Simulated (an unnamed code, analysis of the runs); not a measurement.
# Scatterers in a linear Rh chain, part 3 of 5

Aim: how strongly do single defects scatter electrons in this chain?

unnamed code; DFT PBE, plane waves, PAW; relaxation of a chain's period (the session's first sound run).

So far. Step 3 (Bands of the perfect wire): At the computed energy nearest the Fermi level there are 4 spin-up and 6 spin-down channels, and the thermal average gives 4.74 G₀. The absolute moment is 0.20 μB here against 0.36 μB at the end of the relaxation, so the two runs did not end in the same magnetic state. Step 4 (Relaxation of the scattering region): The largest force component on a free atom ends at 0.027 eV/Å, under the limit of 0.03. The first H ends nearest to Rh at 1.68 Å.

### Step 5. Transmission, 14 atoms, defect HH set into the chain

This step: DFT PBE, plane waves, PAW; transmission of a junction in a chain (unnamed code).

The cell is now read as a scatterer between two semi-infinite leads, named by two sites one period apart. The scattering states in its self-consistent potential are matched to the leads' states at each energy. One point across is taken, as for a wire in vacuum.

Input file input.yaml:

```yaml
crystal:
  lattice:
    - [7.5, 0.0, 0.0]
    - [0.0, 7.5, 0.0]
    - [0.0, 0.0, 28.4252922343]
  atoms:
    - { symbol: Rh, position: [0.5, 0.5, 0.0], spin: 0.27 }
    - { symbol: Rh, position: [0.5, 0.5, 0.078948154], spin: 0.27 }
    - { symbol: Rh, position: [0.5, 0.5, 0.157896308], spin: 0.27 }
    - { symbol: Rh, position: [0.5, 0.5, 0.236844462], spin: 0.27 }
    - { symbol: Rh, position: [0.5, 0.5, 0.3137254675], spin: 0.07 }
    - { symbol: Rh, position: [0.5, 0.5, 0.3885060217], spin: 0.13 }
    - { symbol: Rh, position: [0.5, 0.5, 0.4649437542], spin: 0.16 }
    - { symbol: Rh, position: [0.5, 0.5, 0.6125074862], spin: 0.1 }
    - { symbol: Rh, position: [0.5, 0.5, 0.6885569117], spin: 0.08 }
    - { symbol: Rh, position: [0.5, 0.5, 0.763155538], spin: 0.27 }
    - { symbol: Rh, position: [0.5, 0.5, 0.842103692], spin: 0.27 }
    - { symbol: Rh, position: [0.5, 0.5, 0.921051846], spin: 0.27 }
    - { symbol: H, position: [0.5, 0.5, 0.5241789133] }
    - { symbol: H, position: [0.5, 0.5, 0.5530220733] }
magnetization:
  spin_polarized: true
kpoints:
  mp_grid: { grid: [1, 1, 5] }
scf:
  occupations: { method: fermi_dirac, width: 0.05 }
hamiltonian:
  xc: pbe
output:
  transmission:
    e_range: [-2, 2]
    de: 0.035
    kmesh: [1, 1]
    reduced_basis: true
    leads: [[11, 0]]
  dos: { projected: true, e_range: [-4, 3] }
  write_potential: true
  write_density: true
  volumetric_format: npy
  elf: true
```

On the command line:

```bash
$ dft run input.yaml --threads 4 --pin off --max-ram 8192MiB --backend cpu --events-out ev --progress --plain --runs-dir out
```

Numbers of over 12 decimals in the logs are rounded to 6 here.

The log of the run:

```text
[...]
Crystal: 14 atoms, lattice volume = 1598.923 Å³
Basis set: ecut = 420 eV, 31295 PW (Γ)
Bands: 126, of which v1, the nominal top of the filled ones, is band 103 counted from 1 (102 counted from 0)
Symmetry: 8 space group operations
[...]
k-points: 3 of 5 (time reversal used)
[...]
Starting moments: Σ|m| = 2.43 μB on 12 of 14 sites
[...]
SCF iter   1: F=—  HF=-76826.286291 eV  |F-HF|=—  |Δ(HF+E_count)|=         —  Δρ=1.98e-2 (↑1.98e-2 ↓1.45e-2)  dr2=6.41e0  dr2_m=5.83e-1  M=4.430 μB ∫|m|=4.521 μB  β_m=0.30  ethr=3.10e-3  ⟨swp⟩=6.0  Hψ=2745  notcnv=0  defer=2
[...]
SCF iter  35: F=-76826.269656 eV  HF=-76826.269656 eV  |F-HF|=2.40e-8  |Δ(HF+E_count)|=  8.29e-10  Δρ=5.42e-7 (↑1.19e-7 ↓5.42e-7)  dr2=2.53e-8  dr2_m=1.12e-9  M=3.007 μB ∫|m|=3.115 μB  ethr=1.34e-11  ⟨swp⟩=9.2  Hψ=2466  notcnv=0
SCF 1 converged in 35 iterations: F = -76826.269656 eV  dr2 = 2.53e-8
[...]
transmission: 72 of 432 steps passed
transmission: 108 of 432 steps passed
[...]
transmission: 432 of 432 steps passed
WARN: The output density's exchange-correlation potential varies sharply where the density is thin. Do not read a vacuum level from v_tot or v_xc, or from such a field of the output density. On a cell that repeats whose density bears no net charge and no dipole along the vacuum's axis use v_es (v_loc + v_h of the components); under efield.dipole_correction with no amplitude use v_es + v_field, which holds any externa [...]
SCF converged after 35 iterations
Magnetization: 3.0068 μB (104.5034 up, 101.4966 down)
Absolute magnetization: 3.0845 μB (∫|ρ↑−ρ↓|, with the PAW one-centre terms)
[...]
Per-site moments (μB) at R_I (Å): [(0.113219, 0.925701), (0.135366, 0.925701), (0.329716, 0.925701), (0.218072, 0.901463), (0.073976, 0.876834), (0.131831, 0.876834), (0.161553, 0.694558), (0.103001, 0.697492), (0.077528, 0.874701), (0.075302, 0.874701), (0.260731, 0.925701), (0.295328, 0.925701), (0.000142659, 0.338199), (0.000315299, 0.338199)]
Free energy (F): -76826.269656 eV
[...]
Internal energy: -76826.006394 eV  (E = F + TS)
E sigma→0 (E₀):  -76826.138025 eV
Entropy (-TS):   -0.263262 eV (-18.804 meV/atom)
Fermi energy:    -2.319056 eV
[...]
--- Band table (eV; the first three rows and the last of 6) ---
  k-point 0 ↑: bands = [... 99 lower, -2.5645, -2.5627, -2.5289, -2.5271, -2.4299, -2.2217, -2.0552, -2.0241, ... 19 higher]
  k-point 1 ↑: bands = [... 99 lower, -2.5629, -2.5609, -2.5296, -2.5278, -2.4191, -2.3545, -2.0480, -2.0480, ... 19 higher]
  k-point 2 ↑: bands = [... 99 lower, -2.5602, -2.5580, -2.5453, -2.5309, -2.5293, -2.3867, -2.0862, -2.0862, ... 19 higher]
  k-point 2 ↓: bands = [... 99 lower, -2.4036, -2.3556, -2.3515, -2.3038, -2.3006, -2.1893, -2.0111, -2.0111, ... 19 higher]
--- Transmission ---
  basis      : 497 plane waves across, 36 finite elements along
  points     : 1, standing for a mesh of 1 x 1
[...]
crystal 0  : Rh1, at the sites [11, 0], period 2.2441 Å, over 15.71 Å; its Hamiltonian steps by up to 82.8 meV: too much for a lead, lay more layers or, if its atoms are ordered, name the step of that order
[...]
filled         : 64.6 meV over the level at which it is neutral
    channels       : 4.000000e0 up, 4.000000e0 down
[...]
junction   : crystal 0 to crystal 0, 0.42 to 26.61 Å
    transmission   : 8.334492e-1 up, 8.515095e-1 down
    error estimate : 1.857945e-4 up, 2.450525e-4 down from the reduction of the transverse basis, at the most 3.273802e-3 at 1.325000 eV
    conductance    : 1.1645e14 S/m² at 300 K (1.1660e14 on every other energy)
    error estimate : 0.1 % from the energy spacing and 0.0 % from band edges of the leads and from resonances (wavevectors taken as independent; lower de), 0.0 % from the reduction of the transverse basis, 4.5 % from the steps of its leads' Hamiltonians or their offsets (lay more layers), 0.4 % from the distance to neutral
    resistance     : 6.8607e-3 Ω µm² beyond half of each lead's own
```

Elapsed: 2.1 min, on 4 threads of Intel Xeon Platinum 8375C at 2.90GHz (Ice Lake), shared host; peak memory 4.1 GiB.

Numbers from this step:

- energy at zero smearing: -76826.1380 eV
- total moment: 3.007 μB
- absolute moment: 3.084 μB
- transmission at the energy nearest the Fermi level, spin up: 0.8334
- transmission at the energy nearest the Fermi level, spin down: 0.8515
- channels at the energy nearest the Fermi level, spin down: 4
- step of the lead's Hamiltonian: 82.8 meV
- conductance of the junction: 0.8454 G₀

Transmission against energy, zero at the Fermi level:

```csv
energy (eV),spin up,spin down
-2.000,0.695,0.696
-1.895,0.699,0.716
-1.790,0.702,0.734
-1.685,0.705,0.751
-1.615,0.706,0.762
-1.510,0.710,0.777
-1.405,0.719,0.792
-1.300,0.738,0.809
-1.195,0.791,0.837
-1.090,1.00,0.901
-0.985,0.734,0.776
-0.915,0.729,0.604
-0.810,0.723,0.629
-0.705,0.726,0.652
-0.600,0.738,0.673
-0.495,0.759,0.695
-0.390,0.781,0.721
-0.285,0.808,0.752
-0.215,0.885,0.782
-0.110,0.821,0.910
-0.005,0.833,0.852
0.100,0.843,0.893
0.205,0.850,0.934
0.310,0.857,0.970
0.415,0.863,0.996
0.485,0.869,1.00
0.520,0.873,1.00
0.590,0.883,0.998
0.695,0.907,0.971
0.800,0.949,0.929
0.905,1.03,0.891
0.975,1.12,0.880
1.010,1.09,0.882
1.115,0.797,0.935
1.185,0.901,0.537
1.220,0.976,0.501
1.290,0.653,0.958
1.325,0.665,1.77
1.395,0.688,0.621
1.500,0.724,0.681
1.605,0.758,0.727
1.710,0.792,0.765
1.815,0.823,0.798
1.885,0.842,0.817
```

Table of open channels of the lead by energy, zero at the Fermi level:

```csv
energy (eV),spin up,spin down
-2.000,3,3
-1.790,3,3
-1.615,3,3
-1.405,5,3
-1.195,5,5
-0.985,6,6
-0.810,6,6
-0.600,6,6
-0.390,6,6
-0.215,6,6
-0.005,4,4
0.205,4,4
0.415,4,4
0.590,4,4
0.800,4,4
1.010,4,4
1.185,3,3
1.395,1,1
1.605,1,1
1.815,1,1
```

Projected DOS an atom over height of the atomic layer and energy from the Fermi level. Layers: Rh Rh Rh Rh Rh Rh Rh H H Rh Rh Rh Rh Rh (hydrogen named only where alone); broadened by a Gaussian of 0.15 eV, since few k-points sample the long cell.

Ten even steps from '0' (0.00 states/eV) to '9' (5.92 states/eV), each cell a mean:
```
22222110001112
22333210012333
11123210023332
11111110011111
33101220022202
33332340043233
44663590095366
56773590094377
55544360062555
66565460054675
77574540044475
55435520026534
22328530036723
00102110011201
10101010010101
11201020020201
11010010010110
12020110011020
11120110001021
11220110011022
32110000000012
54200000000002
```
Columns: height of the atomic layer (Å) from 0 to 26.2 (not evenly spaced); rows upwards: energy from the Fermi level (eV) from -3.98 to 1.47.

Spin density in the ca plane at fractional y = 0.500, with atoms of Rh and H within 0.2 Å of it.

Ten even steps from '0' (-0.05 e/Å³) to '9' (0.18 e/Å³), each cell a mean:
```
22222222222222222222222222222222222222222222
22222222222222222222222222222222222222222222
22222222222222222222222222222222222222222222
22222222222222222222222222222222222222222222
22222222222222222222222222222222222222222222
22222222222222222222222222222222222222222222
22222222222222222222322222222222222222222222
23432222322223322223432222222223322223322223
25843223522224632235742222222224422224322225
34824210301243643269984222222366772233332203
34933212511233632246853222222245542224322215
24642223432223432224632222222224422223322224
23322222222222222223332222222223322222222222
22222222222222222222222222222222222222222222
22222222222222222222222222222222222222222222
22222222222222222222222222222222222222222222
22222222222222222222222222222222222222222222
22222222222222222222222222222222222222222222
22222222222222222222222222222222222222222222
22222222222222222222222222222222222222222222
```
Columns run along c (16.0 Å, from fractional 0.21 to 0.78 of the cell), rows up along a (7.5 Å). Atoms in or near the plane, at fractional coordinates: Rh at (0.24, 0.50), Rh at (0.31, 0.50), Rh at (0.39, 0.50), Rh at (0.46, 0.50), Rh at (0.61, 0.50), Rh at (0.69, 0.50), Rh at (0.76, 0.50), H at (0.52, 0.50), H at (0.55, 0.50).

Valence density in the ca plane at fractional y = 0.500, with atoms of Rh and H within 0.2 Å of it. It is the smooth field of the valence electrons, not physical close to the nuclei.

Ten steps, logarithmic in the rise over the least value, from '0' (0 e/Å³) to '9' (14 e/Å³), each cell a mean:
```
00000000000000000000000000000000000000000000
00000000000000000000000000000000000000000000
00000000000000000000000000000000000000000000
00000000000000000000000000000000000000000000
00000000000000000000000000000000000000000000
00000000000000000000000000000000000000000000
12221112221112221112211000000112211112211122
35543235543235543235542111111245542245542345
58875358875468875368874333332478864478864478
79986479996479986479986455554589975589975689
68986468986468985468985344443479974579975589
46764346764346763346763222222357753357753357
23332123332223332123331100001123322223322233
11111011111111111011110000000011111111111111
00000000000000000000000000000000000000000000
00000000000000000000000000000000000000000000
00000000000000000000000000000000000000000000
00000000000000000000000000000000000000000000
00000000000000000000000000000000000000000000
00000000000000000000000000000000000000000000
```
Columns run along c (16.0 Å, from fractional 0.21 to 0.78 of the cell), rows up along a (7.5 Å). Atoms in or near the plane, at fractional coordinates: Rh at (0.24, 0.50), Rh at (0.31, 0.50), Rh at (0.39, 0.50), Rh at (0.46, 0.50), Rh at (0.61, 0.50), Rh at (0.69, 0.50), Rh at (0.76, 0.50), H at (0.52, 0.50), H at (0.55, 0.50).

ELF of down spins in the ca plane at fractional y = 0.500, with atoms of Rh and H within 0.2 Å of it. It is the smooth field of the valence electrons, not physical close to the nuclei.

Values, 11 rows by 16 columns, each cell a mean:
```
0.03 0.02 0.02 0.02 0.03 0.04 0.03 0.04 0.01 0.00 0.01 0.04 0.03 0.04 0.03 0.02
0.07 0.06 0.06 0.07 0.09 0.11 0.06 0.04 0.01 0.00 0.01 0.04 0.06 0.11 0.09 0.07
0.13 0.14 0.14 0.16 0.19 0.18 0.14 0.08 0.04 0.01 0.04 0.08 0.14 0.19 0.19 0.15
0.21 0.22 0.21 0.23 0.25 0.23 0.22 0.19 0.12 0.18 0.12 0.19 0.22 0.23 0.25 0.23
0.52 0.42 0.44 0.50 0.39 0.55 0.34 0.60 0.39 0.84 0.39 0.60 0.34 0.54 0.39 0.50
0.67 0.54 0.57 0.65 0.50 0.70 0.41 0.75 0.56 0.98 0.57 0.75 0.42 0.70 0.50 0.65
0.41 0.35 0.35 0.40 0.33 0.43 0.29 0.47 0.29 0.67 0.29 0.47 0.30 0.43 0.33 0.40
0.18 0.19 0.19 0.21 0.24 0.21 0.20 0.14 0.09 0.08 0.09 0.14 0.19 0.21 0.24 0.20
0.11 0.11 0.12 0.13 0.16 0.17 0.11 0.06 0.03 0.01 0.03 0.07 0.11 0.17 0.16 0.13
0.05 0.04 0.04 0.05 0.07 0.09 0.05 0.03 0.01 0.00 0.01 0.04 0.05 0.09 0.07 0.05
0.02 0.01 0.01 0.01 0.02 0.03 0.02 0.05 0.01 0.00 0.01 0.05 0.02 0.03 0.02 0.01
```
Columns run along c (16.0 Å, from fractional 0.21 to 0.78 of the cell), rows up along a (7.5 Å). Atoms in or near the plane, at fractional coordinates: Rh at (0.24, 0.50), Rh at (0.31, 0.50), Rh at (0.39, 0.50), Rh at (0.46, 0.50), Rh at (0.61, 0.50), Rh at (0.69, 0.50), Rh at (0.76, 0.50), H at (0.52, 0.50), H at (0.55, 0.50).

By hand: the program gives 1.1645 × 10^14 S/m² over the cell's cross-section of 56.25 Å² = 5.625 × 10^-19 m², so one cell conducts 6.550 × 10^-5 S. Divided by G0 = 2e²/h = 7.748 × 10^-5 S this is 0.845 G0, a resistance of 15.3 kΩ.

The conductance is 0.845 G₀, with 4 spin-up and 4 spin-down channels open in the lead. The lead's Hamiltonian steps by 82.8 meV, which the program calls too much for a lead.

### Step 6. Landauer integrals, 14 atoms

This step: Landauer integrals over the computed T(E), interpolated linearly between its energies (analysis of the runs above).

Conductance and thermopower are moments of T(E) over the thermal window; sliding the window along E stands for a gate that leaves T(E) rigid.

Numbers from this step:

- conductance at 300 K, interpolated from T(E): 0.8457 G₀
- thermopower at 300 K: -1.355 μV/K
- Lorenz number over L0: 1.009
- spin polarisation of the transmission: -1.158 %

T(E) held rigid; rough near sharp steps of T(E). Conductance at 300 K against shift of the leads' level:

```csv
shift of the leads' level (eV),conductance at 300 K (G₀)
-1.65,0.731
-1.55,0.740
-1.45,0.750
-1.40,0.757
-1.30,0.776
-1.20,0.819
-1.10,0.868
-1.05,0.825
-0.95,0.711
-0.85,0.674
-0.75,0.683
-0.65,0.697
-0.60,0.706
-0.50,0.726
-0.40,0.749
-0.30,0.779
-0.20,0.826
-0.15,0.846
-0.05,0.841
0.05,0.856
0.15,0.880
0.20,0.891
0.30,0.911
0.40,0.927
0.50,0.937
0.60,0.940
0.65,0.940
0.75,0.939
0.85,0.947
0.95,0.971
1.05,0.884
1.10,0.852
1.20,0.785
1.30,0.886
1.40,0.707
1.45,0.688
1.55,0.722
1.65,0.758
```

T(E) held rigid; rough near sharp steps of T(E). The thermopower at 300 K by shift of the leads' level:

shift of the leads' level (eV), thermopower at 300 K (μV/K) and a bar from the least value:
```
     -1.6       -0.9 ########
     -1.4       -1.4 #######
     -1.2       -5.5 
     -1.0       10.9 ###########################
     -0.8       -1.0 #######
     -0.6       -1.9 ######
     -0.4       -2.4 #####
     -0.2       -3.6 ###
      0.0       -1.4 #######
      0.2       -1.8 ######
      0.4       -1.0 #######
      0.6        0.0 #########
      0.8       -0.7 ########
      1.0        7.1 #####################
      1.2        0.8 ##########
      1.4       12.6 ##############################
      1.6       -3.6 ###
```

The two levels move by half the bias each and T(E) is held rigid. Current from the zero-bias T(E) against bias:

```csv
bias (V),current from the zero-bias T(E) (μA)
0.000,0
0.100,6.56
0.200,13.2
0.300,19.8
0.400,26.5
0.500,33.1
0.600,39.7
0.700,46.3
0.800,52.8
0.900,59.2
1.000,65.7
1.100,72.1
1.200,78.5
1.300,84.9
1.400,91.2
1.500,97.5
1.600,104
1.700,110
1.800,116
1.900,123
2.000,129
```

By hand, Mott's formula: S = −(π²k²T/3e) d ln T/dE, and π²k²T/3e = 7.33 μV/K × eV at 300 K. The computed T is 1.66 at -0.075 eV and 1.72 at +0.065 eV (both spins added), so d ln T/dE ≈ 0.242 per eV and S ≈ -1.77 μV/K, against -1.35 from the integrals.

The thermopower is -1.35 μV/K. The Lorenz ratio is 1.01, where the Wiedemann-Franz law gives 1. Moving the level by up to 0.1 eV either way gives -2.0 to 0.70 μV/K.

[end of part 3 of 5]

[Logs are printed without paths, hosts, clocks, repeated set-up lines and the standing remarks that a program may print on its own settings, such as how far it seeks lower states.]

[Hosts, paths, dates, database ids (printed as entryN), source tags and the programs' standing remarks are cut or masked in the printed files.]
